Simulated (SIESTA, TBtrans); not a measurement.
# 1 layer of LiF(001) between Al(100) leads: electron transport, first of a series, part 4 of 4

How does the conductance change along a series of junctions, the first being 1 layer of LiF(001) between Al(100) leads? The current runs along the third cell vector; the first and last atoms are layers of the leads.

SIESTA 5.4.2 and TBtrans 5.4.2; PBE, numerical atomic orbitals (DZP), PseudoDojo norm-conserving files converted to PSML; Green functions with half-infinite leads (the session's first sound run).

So far, conductance (G₀): step 4 (T(E) at 0 V, 15 atoms, case layers 1) 0.0647; step 6 (16 atoms, case layers 2) 0.00362; step 8 (19 atoms, case layers 3) 7.0e-4; step 10 (20 atoms, case layers 4) 5.5e-6; step 12 (23 atoms, case layers 5) 2.8e-6.

## (15) Self-consistent junction, 0 V, 27 atoms, case layers 7

This step: PBE, numerical atomic orbitals (DZP), PseudoDojo norm-conserving files converted to PSML; periodic run of the junction (SIESTA 5.4.2).

System of this step: 7 layers of LiF(001) between Al(100) leads. The cell holds 27 atoms: 13 Al, 7 F and 7 Li. Cell: a = 2.857 Å, b = 2.857 Å, c = 41.620 Å, α = 90.0°, β = 90.0°, γ = 90.0°. Regions: left electrode layer, 4 atoms (4 Al); scattering region, 19 atoms (5 Al, 7 F and 7 Li); right electrode layer, 4 atoms (4 Al). The structure's axis is c.

Changed here: layers 7.

DEV.fdf

```
SystemLabel DEV
NumberOfAtoms 27
NumberOfSpecies 3
%block ChemicalSpeciesLabel
  1 13 Al
  2 9 F
  3 3 Li
%endblock ChemicalSpeciesLabel
LatticeConstant 1.0 Ang
%block LatticeVectors
  2.856711 0.000000 0.000000
  0.000000 2.856711 0.000000
  0.000000 0.000000 41.620000
%endblock LatticeVectors
AtomicCoordinatesFormat Ang
%block AtomicCoordinatesAndAtomicSpecies
  0.000000 0.000000 1.010000 1
  1.428356 1.428356 3.030000 1
  0.000000 0.000000 5.050000 1
  1.428356 1.428356 7.070000 1
  0.000000 0.000000 9.090000 1
  1.428356 1.428356 11.110000 1
  1.428356 1.428356 13.710000 2
  0.000000 0.000000 13.710000 3
  0.000000 0.000000 15.740000 2
  1.428356 1.428356 15.740000 3
  1.428356 1.428356 17.770000 2
  0.000000 0.000000 17.770000 3
  0.000000 0.000000 19.800000 2
  1.428356 1.428356 19.800000 3
  1.428356 1.428356 21.830000 2
  0.000000 0.000000 21.830000 3
  0.000000 0.000000 23.860000 2
  1.428356 1.428356 23.860000 3
  1.428356 1.428356 25.890000 2
  0.000000 0.000000 25.890000 3
  1.428356 1.428356 28.490000 1
  0.000000 0.000000 30.510000 1
  1.428356 1.428356 32.530000 1
  0.000000 0.000000 34.550000 1
  1.428356 1.428356 36.570000 1
  0.000000 0.000000 38.590000 1
  1.428356 1.428356 40.610000 1
%endblock AtomicCoordinatesAndAtomicSpecies
XC.Functional GGA
XC.Authors PBE
PAO.BasisSize DZP
PAO.EnergyShift 0.01 Ry
PAO.SplitNorm 0.15
Mesh.Cutoff 300 Ry
ElectronicTemperature 300 K
Spin non-polarized
MaxSCFIterations 200
SCF.MustConverge true
SCF.DM.Tolerance 0.0001
SCF.H.Tolerance 0.001 eV
SCF.Mixer.Method Pulay
SCF.Mixer.Weight 0.05
SCF.Mixer.History 10
WriteMullikenPop 1
PAO.Polarization.NonPerturbative true
%block kgrid.MonkhorstPack
  10 0 0 0.0
  0 10 0 0.0
  0 0 2 0.0
%endblock kgrid.MonkhorstPack
%block TS.Elecs
  Left
  Right
%endblock TS.Elecs
%block TS.Elec.Left
  HS ELEC.TSHS
  DM-init bulk
  chemical-potential Left
  semi-inf-direction -A3
  electrode-position 1
  bulk true
  Eta 0.0001 eV
  Out-of-core true
  tbt.Out-of-core false
%endblock TS.Elec.Left
%block TS.Elec.Right
  HS ELEC.TSHS
  DM-init bulk
  chemical-potential Right
  semi-inf-direction +A3
  electrode-position end -1
  bulk true
  Eta 0.0001 eV
  Out-of-core true
  tbt.Out-of-core false
%endblock TS.Elec.Right
%block TS.ChemPots
  Left
  Right
%endblock TS.ChemPots
%block TS.ChemPot.Left
  mu V/2
  contour.eq
    begin
      C-Left
      T-Left
    end
%endblock TS.ChemPot.Left
%block TS.Contour.C-Left
  part circle
  from -70.0 eV + V/2 to -10 kT + V/2
  points 40
  method g-legendre
%endblock TS.Contour.C-Left
%block TS.Contour.T-Left
  part tail
  from prev to inf
  points 10
  method g-fermi
%endblock TS.Contour.T-Left
%block TS.ChemPot.Right
  mu -V/2
  contour.eq
    begin
      C-Right
      T-Right
    end
%endblock TS.ChemPot.Right
%block TS.Contour.C-Right
  part circle
  from -70.0 eV - V/2 to -10 kT - V/2
  points 40
  method g-legendre
%endblock TS.Contour.C-Right
%block TS.Contour.T-Right
  part tail
  from prev to inf
  points 10
  method g-fermi
%endblock TS.Contour.T-Right
TS.Elecs.Neglect.Principal true
TS.Contours.Eq.Pole 2.5 eV
%block TS.Contours.nEq
  neq
%endblock TS.Contours.nEq
%block TS.Contour.nEq.neq
  part line
  from -|V|/2 - 5 kT to |V|/2 + 5 kT
  delta 0.02 eV
  method mid-rule
%endblock TS.Contour.nEq.neq
Diag.ParallelOverK true
SaveElectrostaticPotential true
DM.UseSaveDM true
SolutionMethod diagon
TS.HS.Save true
```

Started as:

```bash
OMP_NUM_THREADS=1 mpirun -n 4 siesta DEV.fdf > s6.scf0.out
```

The program printed:

```text
[...]
initatomlists: Number of atoms, orbitals, and projectors:     27   302   381
siesta: k-grid: Number of k-points = 116
Attempting to read DM from file... Failed...
InitMesh: MESH = 30 x 30 x 450 = 405000
[...]
iscf     Eharris(eV)        E_KS(eV)     FreeEng(eV)     dDmax    Ef(eV) dHmax(eV)
[...]
scf:   21    -6906.705678    -6906.705677    -6906.719119  0.000027 -5.564207  0.002780
   scf:   22    -6906.705678    -6906.705678    -6906.719120  0.000013 -5.564189  0.002473
   scf:   23    -6906.705679    -6906.705678    -6906.719120  0.000037 -5.564146  0.001543
   scf:   24    -6906.705677    -6906.705678    -6906.719120  0.000042 -5.564066  0.000830
[...]
SCF Convergence by DM+H criterion
max |DM_out - DM_in|         :     0.0000419524
max |H_out - H_in|      (eV) :     0.0008304180
SCF cycle converged after 24 iterations
siesta:         Total =   -6906.705678
siesta:         Fermi =      -5.564066
Job completed
```

It took 2.2 min on 4 MPI ranks of Arm Neoverse V2, shared host; peak memory 1.4 GiB.

Counted from each run's Fermi level, the end layer's on-site energies lie 0.023 eV from those of the bulk electrode, a small step on average.

## (16) Transmission at zero bias, 27 atoms, case layers 7

This step: PBE, numerical atomic orbitals (DZP), PseudoDojo norm-conserving files converted to PSML; Hamiltonian of the periodic cell between leads' self-energies (TBtrans 5.4.2).

TBT.fdf

```
TS.Voltage 0 eV
TBT.HS DEV.TSHS
%block TBT.k
  18 0 0 0.0
  0 18 0 0.0
  0 0 1 0.0
%endblock TBT.k
%block TBT.Contour.line
  from -1.02 eV to 1.02 eV
  delta 0.04 eV
  method mid-rule
%endblock TBT.Contour.line
TBT.T.Bulk true
TBT.DOS.Gf true
TBT.T.Eig 0
TBT.Elecs.Eta 0.0001 eV
%include DEV.fdf
```

Started as:

```bash
OMP_NUM_THREADS=1 mpirun -n 4 tbtrans TBT.fdf > s6.tbt0.out
```

The program printed:

```text
[set-up: chosen lines alone; mixer, timer, moment and ruler lines and repeats of a warning are left out throughout]
                           *  WELCOME TO TBtrans  *
reinit: Reading from file TBT.fdf
reinit: System Label: DEV
tbt: Number of transport k-points = 164
tbt: Electronic temperature (reference)             =  300.0000 K
tbt: No applied bias
tbt:           >> Electrodes <<
tbt: >> Left
tbt:   Chemical shift                               =    0.000000 eV
tbt:   Electronic temperature                       =  300.000000 K
[...]
tbt:   Chemical shift                               =    0.000000 eV
tbt:   Electronic temperature                       =  300.000000 K
tbt:   Electrode self-energy imaginary Eta          =  0.1000E-03 eV
ts:              >> TBtrans contour <<
 Left principal cell is perfect!
 Right principal cell is perfect!
Region (19): [A]-device
  [ 5 -- 23 ]
  [ 1 -- 4 ]
  [ 24 -- 27 ]
  [ 20 -- 23 ]
Region (4): [TRI] device region
tbt: [memory] sum of electrode and sparse: 13.806 MB
tbt: Estimated file size of DEV.TBT.nc: 9.742 MB
[...]
Currents (ensure entire Fermi function window):
Left -> Right, V [V] / I [A]:  0.00000     V /  0.00000     A
Left -> Right, V [V] / P [W]:  0.00000     V /  0.00000     W
```

Run time: 48 s. Hardware: 4 MPI ranks; peak memory 0.28 GiB.

One spin. Transmission against energy, zero at the Fermi level:

energy (eV), log10 transmission and a bar from the least value:
```
   -1.000       -7.2 ########
   -0.920       -8.2 
   -0.800       -4.0 ##############################
   -0.720       -8.1 #
   -0.600       -7.8 ###
   -0.520       -7.7 ####
   -0.440       -7.6 ####
   -0.320       -7.6 #####
   -0.240       -7.7 ####
   -0.160       -7.7 ####
   -0.040       -7.6 ####
    0.000       -7.6 #####
    0.040       -7.6 #####
    0.160       -7.5 #####
    0.240       -7.4 ######
    0.320       -5.3 #####################
    0.440       -7.5 #####
    0.520       -7.5 ######
    0.600       -7.2 #######
    0.720       -7.3 #######
    0.800       -7.3 #######
    0.920       -6.8 ##########
    1.000       -6.8 ##########
```

The conductance is 3.4e-8 G0, 5.3e-7 times that of the case layers 1. That is a thermal mean; T at the Fermi level itself gives 2.7e-8 G0, and T(E) is not smooth near it. Per area that is a resistance of 30656 Ω µm².

## (17) The series together

The series side by side:

```csv
case,conductance (G₀)
layers 1,0.06466
layers 2,0.003616
layers 3,6.99e-4
layers 4,5.54e-6
layers 5,2.76e-6
layers 6,1.57e-6
layers 7,3.44e-8
```

The runs together. The transmission by energy, zero at the Fermi level:

```csv
energy (eV),layers 1,layers 2,layers 3,layers 5,layers 6,layers 7
-1.000,0.0442,0.00109,7.4e-5,1.2e-6,3.7e-8,7.0e-8
-0.920,0.0483,0.00119,6.8e-5,2.6e-7,4.3e-8,5.7e-9
-0.800,0.0455,0.00695,5.9e-4,9.2e-4,6.1e-8,9.4e-5
-0.720,0.0753,0.00123,7.1e-5,3.3e-7,6.0e-8,8.9e-9
-0.680,0.0498,0.00119,6.6e-5,3.1e-7,6.4e-8,8.3e-9
-0.600,0.0531,0.00348,0.00143,1.4e-6,2.5e-7,1.7e-8
-0.520,0.0462,0.00119,7.1e-5,3.4e-7,6.4e-8,2.1e-8
-0.400,0.0448,0.00119,5.4e-5,3.3e-7,8.6e-8,2.3e-8
-0.280,0.0505,0.00121,5.0e-5,3.3e-7,1.1e-7,2.1e-8
-0.200,0.0702,0.00130,6.4e-5,3.6e-7,1.3e-7,1.9e-8
-0.120,0.0495,0.00566,3.3e-4,1.7e-6,1.6e-7,2.9e-8
-0.040,0.0845,0.00137,5.6e-5,5.1e-7,1.9e-7,2.5e-8
0.000,0.0627,0.00214,9.7e-5,4.5e-7,7.6e-6,2.7e-8
0.120,0.0539,0.00143,5.8e-5,5.5e-7,2.3e-7,2.9e-8
0.200,0.0630,0.00151,6.5e-5,6.4e-7,2.6e-7,3.7e-8
0.240,0.0832,0.00156,7.2e-5,7.2e-7,2.8e-7,4.3e-8
0.280,0.0642,0.00334,8.7e-5,7.8e-7,3.1e-7,4.2e-8
0.400,0.0578,0.00138,5.0e-5,9.4e-7,3.4e-7,3.3e-8
0.520,0.0737,0.00447,6.8e-5,1.1e-6,5.2e-7,3.5e-8
0.600,0.110,0.00410,8.8e-4,3.3e-6,4.9e-7,6.2e-8
0.680,0.0839,0.0144,0.0149,1.2e-4,6.6e-7,1.5e-7
0.800,0.0611,0.00505,3.2e-4,2.3e-6,6.5e-7,5.5e-8
0.880,0.0776,0.00164,5.5e-5,2.1e-6,6.7e-7,1.1e-7
0.920,0.0552,0.00163,5.7e-5,2.2e-6,7.3e-7,1.4e-7
1.000,0.0760,0.00170,6.4e-5,2.5e-6,8.3e-7,1.7e-7
```

## (18) The series

This step: conductance over a series of junctions (SIESTA post-processed).

The members are gathered to read the trend.

The conductance by layers:

```csv
layers,"conductance (G0 = 2e²/h, a cell)"
1.00,0.0647
2.00,0.00362
3.00,7.0e-4
4.00,5.5e-6
5.00,2.8e-6
6.00,1.6e-6
7.00,3.4e-8
```

## (19) Outcome

```yaml
conductance_layers_1: 0.0647 G₀
conductance_layers_7: 3.4e-8 G₀
```

**Reading.** The conductance goes from 0.0647 to 3.4e-8 G0 as the number of layers goes from 1 to 7, falling at every step. Narrow spikes of T(E) on this mesh rule some members, so no decay constant is fitted. In the case layers 1 the junction passes 3.8 % of what the lead's channels allow. The geometry stands as built, unrelaxed. In the case layers 3 T(E) doesn't run one way near the Fermi level; it lies from 5.6e-5 to 0.020 within 0.08 eV. The transverse mesh and the energy step were not refined, so the conductance is not shown to be converged. The barrier is strained to the lead's lattice, with one termination and registry; semilocal functionals give it too small a gap. Of the session's 25 records, 9 are not shown: repeated electrode runs and relaxations, cycles of the same form as earlier ones, some side tests of settings, or summaries that rest on unsound runs.

[Logs are printed without paths, hosts, clocks, repeated set-up lines and the standing remarks that a program may print on its own settings, such as how far it seeks lower states.]

[Hosts, paths, dates, database ids (printed as entryN), source tags and the programs' standing remarks are cut or masked in the printed files.]

[The hand estimate by Mott's formula is printed only where it lies within 25 % of the full integral.]
